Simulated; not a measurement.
**Phonons of TeAs (Fm-3m) against volume**

Aim: how the phonons of TeAs (Fm-3m) shift with volume, and the thermal expansion that follows.

Program: an electronic-structure code. Level of theory: DFT PBEsol, scalar-relativistic, plane waves, PAW; PAW set soft_1. Results are calculated unless marked as measured.

**1. Starting point**

Symmetry: Fm-3m, No. 225, cubic system. Conventional cell: a = 5.848 Å, b = 5.848 Å, c = 5.848 Å, α = 90.00°, β = 90.00°, γ = 90.00°. Nearest to Te lie 6 As at 2.92 Å. Nearest to As lie 6 Te at 2.92 Å. Farther neighbours and most contacts between anions are not listed.

As a file:

```cif
data_structure
_symmetry_space_group_name_H-M 'Fm-3m'
_symmetry_Int_Tables_number 225
_cell_length_a 5.8477
_cell_length_b 5.8477
_cell_length_c 5.8477
_cell_angle_alpha 90.000
_cell_angle_beta 90.000
_cell_angle_gamma 90.000
_cell_volume 199.96
loop_
_atom_site_label
_atom_site_type_symbol
_atom_site_symmetry_multiplicity
_atom_site_Wyckoff_symbol
_atom_site_fract_x
_atom_site_fract_y
_atom_site_fract_z
_atom_site_occupancy
Te1 Te 4 b 0.50000 0.00000 0.00000 1
As1 As 4 a 0.00000 0.00000 0.00000 1
```

**2. Phonons on a q mesh**

The cell comes from relaxations at this level that are not shown. Stability and thermal properties need the whole zone. Linear response on a 4×4×4 q mesh gives force constants as far as a supercell of that size would.

File input.yaml:

```yaml
crystal:
  lattice:
    - [0.0, 2.9238266088, 2.9238266088]
    - [2.9238266088, 0.0, 2.9238266088]
    - [2.9238266088, 2.9238266088, 0.0]
  atoms:
    - { symbol: Te, position: [0.5, 0.5, 0.5] }
    - { symbol: As, position: [0.0, 0.0, 0.0] }
kpoints:
  mp_grid: { grid: [12, 12, 12] }
hamiltonian:
  xc: pbesol
  pseudopotentials: { kind: paw, paw: { folder: soft_1 }, xc_functional: pbe }
scf:
  occupations: { method: methfessel_paxton, width: 0.2 }
output:
  eigenvalues: true
phonons:
  method: dfpt
  qmesh: [4, 4, 4]
  temperatures: { t_max: 1000, t_step: 50 }
  qpath:
    path:
      - [[0.0, 0.0, 0.0], [0.5, 0.0, 0.5], [0.625, 0.25, 0.625]]
      - [[0.375, 0.375, 0.75], [0.0, 0.0, 0.0], [0.5, 0.5, 0.5], [0.5, 0.25, 0.75], [0.5, 0.0, 0.5]]
    npoints: 10
```

Run with:

```console
$ dft run input.yaml --threads 4 --pin off --max-ram 10240MiB --backend cpu --events-out ev --progress --plain --runs-dir out
```

Numbers of over 12 decimals in the logs are rounded to 6 here.

The program printed:

```text
Engine: dft, aarch64-unknown-linux-gnu
Pseudopotentials: kind: paw
Pseudopotential: Te, paw, valence charge 16, recommended cutoff 420 eV (normal), soft_1/Te.paw
Pseudopotential: As, paw, valence charge 15, recommended cutoff 420 eV (normal), soft_1/As.paw
Functional definition: PBEsol
  exchange = pbesol_x
  correlation = pbesol_c
Crystal: 2 atoms, lattice volume = 49.990 Å³
Basis set: ecut = 420 eV, 941 PW (Γ), exchange–correlation on 60×60×60 points (8 copies of the dense FFT grid, shifted against one another)
Bands: 20, of which v1, the nominal top of the filled ones, is band 16 counted from 1 (15 counted from 0)
Symmetry: 48 space group operations
k-points: 72 of 1728
Non-local potential: Te, projectors of the file, l = 0: 2, l = 1: 2, l = 2: 2, l = 3: 1
Non-local potential: As, projectors of the file, l = 0: 2, l = 1: 2, l = 2: 3, l = 3: 1
PAW form: soft (Blöchl's): semilocal exchange-correlation on the pseudo side does not see the compensation charge
PAW frozen core: Te, regenerated for the run's functional, and the local potential with it (the file was generated under x = pbe(κ = 0.804, μ = 0.219515), c = pbe(β = 0.066725))
PAW frozen core: As, regenerated for the run's functional, and the local potential with it (the file was generated under x = pbe(κ = 0.804, μ = 0.219515), c = pbe(β = 0.066725))
PAW one-centre angular grid: Te, 590 points (default); XC on 64 Gauss nodes
PAW one-centre angular grid: As, 590 points (default); XC on 64 Gauss nodes
Initial density: superposition of atomic densities (chi_scale 0.1, normalization cell, long waves kept (reshape's long-wave potential 0.00 eV rms))
Initial wavefunctions: pseudopotential atomic-orbital guess
Functional: x = pbesol(κ = 0.804, μ = 0.123457), c = pbesol(β = 0.046)
SCF iter   1: F=—  HF=-11714.494520 eV  |F-HF|=—  |Δ(HF+E_count)|=         —  Δρ=1.29e-2  dr2=6.69e-2  ethr=3.10e-3  ⟨swp⟩=6.7  Hψ=7498  notcnv=0
preconditioner: auto → Kerker (q_TF=auto, 2.519 Å⁻¹)  [metal: Δε(μ)=0.069 eV  Ē_g=10.263 eV  σ=0.200 eV  W_gap=0.29  n_scr=14 (ndim 8)  ℏωp=17.4 eV  f_vac=0.000  D(μ)=1.00/eV (n_scr^D=8)]
SCF iter   2: F=—  HF=-11714.489627 eV  |F-HF|=—  |Δ(HF+E_count)|=   4.89e-3  S|Δr|=    0.00e0  Δρ=8.40e-3  dr2=2.88e-2  ethr=2.16e-4  ⟨swp⟩=1.0  Hψ=2018  notcnv=0  defer=1
SCF iter   3: F=—  HF=-11714.487171 eV  |F-HF|=—  |Δ(HF+E_count)|=   2.46e-3  S|Δr|=    0.00e0  Δρ=1.14e-3  dr2=8.46e-4  ethr=9.30e-5  ⟨swp⟩=2.4  Hψ=2523  notcnv=0  defer=2
SCF iter   4: F=—  HF=-11714.487074 eV  |F-HF|=—  |Δ(HF+E_count)|=   9.61e-5  S|Δr|=    0.00e0  Δρ=4.66e-4  dr2=1.44e-4  ethr=2.73e-6  ⟨swp⟩=2.0  Hψ=2530  notcnv=0  defer=1
SCF iter   5: F=—  HF=-11714.487093 eV  |F-HF|=—  |Δ(HF+E_count)|=   1.82e-5  S|Δr|=    0.00e0  Δρ=2.11e-4  dr2=2.73e-5  ethr=4.63e-7  ⟨swp⟩=2.1  Hψ=2504  notcnv=0  defer=1
SCF iter   6: F=—  HF=-11714.487097 eV  |F-HF|=—  |Δ(HF+E_count)|=   4.07e-6  S|Δr|=    0.00e0  Δρ=4.09e-5  dr2=7.28e-7  ethr=8.82e-8  ⟨swp⟩=2.0  Hψ=2521  notcnv=0  defer=1
SCF iter   7: F=—  HF=-11714.487097 eV  |F-HF|=—  |Δ(HF+E_count)|=   1.21e-7  S|Δr|=    0.00e0  Δρ=9.21e-6  dr2=5.35e-8  ethr=2.35e-9  ⟨swp⟩=2.0  Hψ=2517  notcnv=0  defer=1
SCF iter   8: F=—  HF=-11714.487096 eV  |F-HF|=—  |Δ(HF+E_count)|=   1.50e-7  S|Δr|=    0.00e0  Δρ=3.11e-6  dr2=2.54e-9  ethr=1.73e-10  ⟨swp⟩=2.0  Hψ=2190  notcnv=0  defer=1
SCF iter   9: F=—  HF=-11714.487096 eV  |F-HF|=—  |Δ(HF+E_count)|=   1.31e-9  S|Δr|=    0.00e0  Δρ=4.86e-7  dr2=6.57e-11  ethr=8.21e-12  ⟨swp⟩=2.0  Hψ=2531  notcnv=0  defer=1
SCF iter  10: F=-11714.487096 eV  HF=-11714.487096 eV  |F-HF|=0.00e0  |Δ(HF+E_count)|=  3.82e-11  S|Δr|=    0.00e0  Δρ=6.92e-8  dr2=1.26e-12  ethr=1.00e-12  ⟨swp⟩=8.9  Hψ=7881  notcnv=0
SCF 1 converged in 10 iterations: F = -11714.487096 eV  dr2 = 1.26e-12
  greatest PAW one-centre occupation: 0.999 electrons in one spin orbital (limit 2), on the As atom at site 1 (counted from 0), in its partial waves of l = 2
phonons: the bands overlap, so this run is a metal and interpolates without the dipole-dipole term. If the crystal is really an insulator or semiconductor, its LO-TO splitting is missing
NSCF: frozen V_eff on 72 k-points
WARN: eigensolver did not converge in 16 slots of this pass, the one above among them; of largest residual over every band (k=28): 1 band(s) unlocked (lowest unlocked band 19, counted from 0; max residual 1.00e-2 eV among the unlocked bands, 1.00e-2 eV over every band); of lowest unlocked band (k=13): band 19
NSCF: frozen V_eff on 163 k-points
DFPT response loops at q = (0, 0, 0) (fractional): preconditioner auto → Kerker (q_TF=auto, 2.519 Å⁻¹) (partly filled bands, converged f_vac=0.003); β = 1.00, the filter's whole step (`scf.mixing.beta` (0.50) is not read by the response loops under this deck's `scf.mixing.preconditioner`; to damp them name `kerker` or `kerker_dos`, under which they read `scf.mixing.beta`, and type it under 1.00, their step now; both keys bind the ground state too); Broyden in place of MSR1
NSCF: frozen V_eff on 1872 k-points
DFPT response loops at q = (0, 0, 0.25) (fractional): mixed as the last ones told, above
NSCF: frozen V_eff on 952 k-points
DFPT response loops at q = (0, 0, -0.5) (fractional): mixed as the last ones told, above
NSCF: frozen V_eff on 1020 k-points
DFPT response loops at q = (0, 0.25, 0.25) (fractional): mixed as the last ones told, above
NSCF: frozen V_eff on 3456 k-points
DFPT response loops at q = (0, 0.25, -0.5) (fractional): mixed as the last ones told, above
NSCF: frozen V_eff on 1872 k-points
DFPT response loops at q = (0, 0.25, -0.25) (fractional): mixed as the last ones told, above
NSCF: frozen V_eff on 560 k-points
DFPT response loops at q = (0, -0.5, -0.5) (fractional): mixed as the last ones told, above
NSCF: frozen V_eff on 1020 k-points
DFPT response loops at q = (0.25, -0.5, -0.25) (fractional): mixed as the last ones told, above
SCF converged after 10 iterations
Stability not checked: this state was not tested for a lower state beside it, because cold or Methfessel-Paxton smearing, or corrected tetrahedra, fill the levels in a way that the test cannot read (fill_not_monotonic; see scf.lower_state_search)
Free energy (F): -11714.487096 eV
Harris-Foulkes:  -11714.487096 eV  (|F-HF|=0.00e0)
Internal energy: -11714.486939 eV  (E = F + TS)
E sigma→0 (E₀):  -11714.487057 eV
Entropy (-TS):   -0.000157 eV (-0.079 meV/atom)
Fermi energy:    10.751975 eV
--- Per-component energies (eV) ---
  E_band       = -468.814149
  E_kinetic    = 269.037430
  E_local      = -3361.447024  (includes V_loc(G=0)·N_el)
  E_nonlocal   = -324.781860
  E_hartree    = 1815.072424
  E_xc         = -191.964163
  E_vxc        = -176.118750  (∫ρ·V_xc dr)
  E_paw        = -6562.461124  (= ΣΔE_a)
  E_vpaw       = -505.648885  (= ΣTr[D̂ρ^β])
  E_aug_tail   = 0.000078  (compensation charges beyond the density's cutoff)
  E_ewald      = -3359.283941
  E_core_change = 1.341241  (= ΣΔE_core)
  E_smearing   = -0.000157  (= −TS)
  E_closure    = 0.000000  (closes the sum)
  Σ components = -11714.487096   (vs F -11714.487096, Δ=0.00e0)
--- Band table (eV; the first three rows and the last of 72) ---
  k-point 0: bands = [... 12 lower, 8.1000, 8.1000, 8.1000, 13.2010, 13.2010, 13.2010, 15.6423, 15.6423]
  k-point 1: bands = [... 12 lower, 8.1153, 8.1153, 8.2485, 12.8579, 12.8579, 12.9352, 15.5661, 15.8040]
  k-point 2: bands = [... 12 lower, 8.1694, 8.1694, 8.5620, 12.1031, 12.1031, 12.3211, 15.6163, 16.2793]
  k-point 71: bands = [... 12 lower, 4.8468, 4.8468, 9.6466, 10.1578, 15.7586, 15.7586, 16.1302, 16.1302]
--- Phonons (Γ-DFPT): 2 representative perturbations + reference (Σ response iterations 6) ---
  ASR residual: 2.532e-5 → 0.000e0 eV/Å²; symmetrization residual: 9.096e-6 eV/Å²
  ASR residual per site (eV/Å²): 2.53e-5 5.72e-6
  Γ frequencies (cm⁻¹): 0.00 0.00 0.00 144.63 144.63 144.63
--- Phonons (arbitrary-q DFPT): 8 irreducible q on the 4×4×4 mesh ---
  q = [0.0000, 0.0000, 0.0000] (star 1, of the zone-centre solve; hermiticity 5.01e-6, symmetrization 6.29e-12): 0.00 0.00 0.00 144.63 144.63 144.63
  q = [0.0000, 0.0000, 0.2500] (star 8, 2 solved perturbations on 936 of 1728 k-point pairs; hermiticity 1.04e-6, symmetrization 2.44e-12): 62.00 62.00 81.87 95.50 95.50 149.62
  q = [0.0000, 0.0000, -0.5000] (star 4, 2 solved perturbations on 476 of 1728 k-point pairs; hermiticity 3.48e-13, symmetrization 5.42e-12): 102.62 102.62 121.49 121.49 132.37 159.66
  q = [0.0000, 0.2500, 0.2500] (star 6, 4 solved perturbations in 1608 linear systems a pass and spin channel, the states on 510 of 1728 k-point pairs; hermiticity 3.41e-6, symmetrization 1.39e-12): 38.79 38.79 105.07 127.06 127.06 136.39
  q = [0.0000, 0.2500, -0.5000] (star 24, 4 solved perturbations in 5328 linear systems a pass and spin channel, the states on 1728 of 1728 k-point pairs; hermiticity 6.81e-6, symmetrization 4.16e-12): 77.88 78.30 89.65 95.54 109.48 126.97
  q = [0.0000, 0.2500, -0.2500] (star 12, 4 solved perturbations in 2892 linear systems a pass and spin channel, the states on 936 of 1728 k-point pairs; hermiticity 3.17e-6, symmetrization 3.17e-12): 55.76 95.81 109.28 118.53 121.47 147.29
  q = [0.0000, -0.5000, -0.5000] (star 3, 4 solved perturbations in 886 linear systems a pass and spin channel, the states on 280 of 1728 k-point pairs; hermiticity 1.11e-5, symmetrization 6.07e-13): 50.46 50.46 75.40 86.83 86.83 95.40
  q = [0.2500, -0.5000, -0.2500] (star 6, 4 solved perturbations in 1544 linear systems a pass and spin channel, the states on 510 of 1728 k-point pairs; hermiticity 3.65e-6, symmetrization 3.40e-12): 65.15 65.15 91.67 91.67 109.72 128.87
  sum rule: each row above includes the acoustic sum rule's correction from the zone centre's row sums; it moved no ω² by more than (0.23 cm⁻¹)²
  mesh force constants: q→R imaginary residual 1.19e-18; ASR residual 2.532e-5 → 0.000e0 eV/Å²; symmetrization residual 4.441e-15 eV/Å²
  interpolated dispersion: 62 rows × 6 modes
  density of states and harmonic sums: on the 20×20×20 q-mesh, interpolated from the force constants of a 4×4×4 supercell (no non-analytic term)
  largest difference from the sums on the solved wave vectors: F 1.29e-2 eV, S 1.57e-5 and C_V 2.71e-6 eV/K
  zero-point energy: 0.036333 eV/cell   skipped modes (ω ≤ 0): 12, of them read as no rigid motion or as one in doubt: 9 (1.500e-2 modes/cell left out, lowest -14.87 cm⁻¹)   left out of the sums: 2.56e-3 of the cell's modes: C_V's classical limit lies that fraction below 3 k_B per atom; for a crystal, a wire or a layer, F and S can be off by more, and a phonons.interpolated_qmesh denser along its periods is the remedy for the sampling
```

Elapsed: 5.7 min, on 4 threads of Arm Neoverse V2, shared host; peak memory 3.9 GiB.

This step gave:

```yaml
volume_per_atom: 25.00 Å³
gap_on_the_k_mesh: 0 eV
sum_rule_residual_before_enforcement: 2.53e-5 eV/Å²
lowest_frequency_on_the_path: -15.85 cm⁻¹
point_group: m-3m
highest_frequency_on_the_path_or_at_a_solved_wavevector: 159.7 cm⁻¹
highest_optical_mode_at_the_zone_centre_no_lo_to_term: 144.6 cm⁻¹
lowest_optical_zone_centre_mode: 144.6 cm⁻¹
lowest_mode_on_the_q_mesh_acoustic_modes_at_gamma_apart: 38.79 cm⁻¹
```

Frequencies (cm⁻¹) solved at each irreducible wavevector; negative means imaginary. Frequencies by wavevector, by row:

```
q in reciprocal lattice units  star  mode 1  mode 2  mode 3  mode 4  mode 5  mode 6
                        0 0 0     1       0       0       0   144.6   144.6   144.6
                     0 0 0.25     8      62      62    81.9    95.5    95.5   149.6
                     0 0 -0.5     4   102.6   102.6   121.5   121.5   132.4   159.7
                  0 0.25 0.25     6    38.8    38.8   105.1   127.1   127.1   136.4
                  0 0.25 -0.5    24    77.9    78.3    89.7    95.5   109.5     127
                 0 0.25 -0.25    12    55.8    95.8   109.3   118.5   121.5   147.3
                  0 -0.5 -0.5     3    50.5    50.5    75.4    86.8    86.8    95.4
              0.25 -0.5 -0.25     6    65.2    65.2    91.7    91.7   109.7   128.9
```

Symmetry leaves 8 wavevectors to solve. The lowest mode among them, the acoustic zeros apart, lies at q = (0, 0.25, 0.25) and is real, 38.8 cm⁻¹. Between them the interpolated path dips to 16i cm⁻¹.

**3. Relaxing at another volume, volume ratio 0.97**

The volume is scaled by 0.97 and held; symmetry leaves nothing to relax, so this is a single point. The modes can then be followed against volume.

input.yaml, the sections that differ from step 2:

```yaml
crystal:
  lattice:
    - [0.0, 2.8942909873, 2.8942909873]
    - [2.8942909873, 0.0, 2.8942909873]
    - [2.8942909873, 2.8942909873, 0.0]
  atoms:
    - { symbol: Te, position: [0.5, 0.5, 0.5] }
    - { symbol: As, position: [0.0, 0.0, 0.0] }
output:
  forces: true
  stress: true
  eigenvalues: true
# kpoints, hamiltonian, scf: as in step 2
# phonons: removed
```

The program printed:

```text
[...]
Crystal: 2 atoms, lattice volume = 48.490 Å³
Basis set: ecut = 420 eV, 941 PW (Γ), exchange–correlation on 60×60×60 points (8 copies of the dense FFT grid, shifted against one another)
Bands: 20, of which v1, the nominal top of the filled ones, is band 16 counted from 1 (15 counted from 0)
Symmetry: 48 space group operations
[...]
k-points: 72 of 1728
[...]
--- Band table (eV; the first three rows and the last of 72) ---
  k-point 0: bands = [... 12 lower, 8.5322, 8.5322, 8.5322, 13.7892, 13.7892, 13.7892, 16.0851, 16.0851]
  k-point 1: bands = [... 12 lower, 8.5471, 8.5471, 8.7076, 13.4254, 13.4255, 13.5182, 16.0059, 16.2512]
  k-point 2: bands = [... 12 lower, 8.6003, 8.6003, 9.0638, 12.6355, 12.6355, 12.8928, 16.0639, 16.7392]
  k-point 71: bands = [... 12 lower, 5.1459, 5.1459, 10.1621, 10.6582, 16.3633, 16.3633, 16.7120, 16.7120]
[key lines of the parts left out:]
SCF converged after 8 iterations
Free energy (F): -11714.476412 eV
Fermi energy:    11.273405 eV
P = ⅓ Tr σ = 2.3460 GPa (23.460 kbar)
```

Run time: 0.99 s. Hardware: 4 threads; peak memory 0.38 GiB; 3.3 s of CPU time.

Numbers from this step:

```
pressure        : 2.346 GPa
volume per atom : 24.25 Å³
```

The run ends at a pressure of 2.35 GPa.

**4. Phonons at the other volume, volume ratio 0.97**

The phonons are repeated at this volume on the same k and q meshes.

input.yaml, as its differences from that of step 3:

```diff
@@ -16,4 +16,11 @@
 output:
-  forces: true
-  stress: true
   eigenvalues: true
+phonons:
+  method: dfpt
+  qmesh: [4, 4, 4]
+  temperatures: { t_max: 1000, t_step: 50 }
+  qpath:
+    path:
+      - [[0.0, 0.0, 0.0], [0.5, 0.0, 0.5], [0.625, 0.25, 0.625]]
+      - [[0.375, 0.375, 0.75], [0.0, 0.0, 0.0], [0.5, 0.5, 0.5], [0.5, 0.25, 0.75], [0.5, 0.0, 0.5]]
+    npoints: 10
```

The program printed:

```text
[...]
Crystal: 2 atoms, lattice volume = 48.490 Å³
Basis set: ecut = 420 eV, 941 PW (Γ), exchange–correlation on 60×60×60 points (8 copies of the dense FFT grid, shifted against one another)
Bands: 20, of which v1, the nominal top of the filled ones, is band 16 counted from 1 (15 counted from 0)
Symmetry: 48 space group operations
k-points: 72 of 1728
[...]
SCF iter   1: F=—  HF=-11714.485300 eV  |F-HF|=—  |Δ(HF+E_count)|=         —  Δρ=1.36e-2  dr2=7.37e-2  ethr=3.10e-3  ⟨swp⟩=6.7  Hψ=7481  notcnv=0
[...]
SCF iter  10: F=-11714.476412 eV  HF=-11714.476412 eV  |F-HF|=1.82e-12  |Δ(HF+E_count)|=  4.55e-11  S|Δr|=    0.00e0  Δρ=5.13e-8  dr2=8.67e-13  ethr=1.00e-12  ⟨swp⟩=8.8  Hψ=7636  notcnv=0
SCF 1 converged in 10 iterations: F = -11714.476412 eV  dr2 = 8.67e-13
[...]
NSCF: frozen V_eff on 72 k-points
[...]
SCF converged after 10 iterations
[...]
Free energy (F): -11714.476412 eV
[...]
Internal energy: -11714.475583 eV  (E = F + TS)
E sigma→0 (E₀):  -11714.476205 eV
Entropy (-TS):   -0.000830 eV (-0.415 meV/atom)
Fermi energy:    11.273420 eV
[...]
--- Band table (eV; the first three rows and the last of 72) ---
  k-point 0: bands = [... 12 lower, 8.5323, 8.5323, 8.5323, 13.7892, 13.7892, 13.7892, 16.0851, 16.0851]
  k-point 1: bands = [... 12 lower, 8.5471, 8.5471, 8.7077, 13.4255, 13.4255, 13.5182, 16.0059, 16.2512]
  k-point 2: bands = [... 12 lower, 8.6003, 8.6003, 9.0638, 12.6355, 12.6355, 12.8928, 16.0640, 16.7392]
  k-point 71: bands = [... 12 lower, 5.1459, 5.1459, 10.1621, 10.6582, 16.3633, 16.3633, 16.7120, 16.7120]
[...]
ASR residual: 8.871e-5 → 0.000e0 eV/Å²; symmetrization residual: 9.988e-6 eV/Å²
  ASR residual per site (eV/Å²): 8.87e-5 1.84e-5
  Γ frequencies (cm⁻¹): 0.00 0.00 0.00 157.13 157.13 157.13
--- Phonons (arbitrary-q DFPT): 8 irreducible q on the 4×4×4 mesh ---
[...]
interpolated dispersion: 62 rows × 6 modes
[...]
```

It took 5.5 min on 4 threads; peak memory 3.8 GiB.

This step gave:

```
sum-rule residual before enforcement                    : 8.87e-5 eV/Å²
lowest frequency on the path                            : -17.13 cm⁻¹
highest frequency on the path or at a solved wavevector : 166.2 cm⁻¹
highest optical mode at the zone centre (no LO-TO term) : 157.1 cm⁻¹
lowest optical zone-centre mode                         : 157.1 cm⁻¹
lowest mode on the q mesh (acoustic modes at Γ apart)   : 37.75 cm⁻¹
```

Frequencies (cm⁻¹) solved at each irreducible wavevector; negative means imaginary. Frequencies by wavevector, by row:

```
q in reciprocal lattice units  star  mode 1  mode 2  mode 3  mode 4  mode 5  mode 6
                        0 0 0     1       0       0       0   157.1   157.1   157.1
                     0 0 0.25     8      65      65      85   108.9   108.9   159.3
                     0 0 -0.5     4     108     108   128.6   128.6   137.9   166.2
                  0 0.25 0.25     6    37.8    37.8   112.1   139.4   139.4   141.8
                  0 0.25 -0.5    24    80.8    83.1    93.3   109.1   120.6   136.3
                 0 0.25 -0.25    12    54.7   102.3   124.6   125.1   127.8   154.3
                  0 -0.5 -0.5     3      52      52    75.8   105.4   105.4   113.5
              0.25 -0.5 -0.25     6    65.9    65.9   107.7   107.7   115.4   135.7
```

The highest optical mode at the zone centre (no LO-TO term) is 157.1 cm⁻¹, +12.5 cm⁻¹ against the base run.

[end of part 1 of 2]

[Logs are printed without paths, hosts, clocks, repeated set-up lines and the standing remarks that a program may print on its own settings, such as how far it seeks lower states.]

[Hosts, paths, dates, database ids (printed as entryN), source tags and the programs' standing remarks are cut or masked in the printed files.]
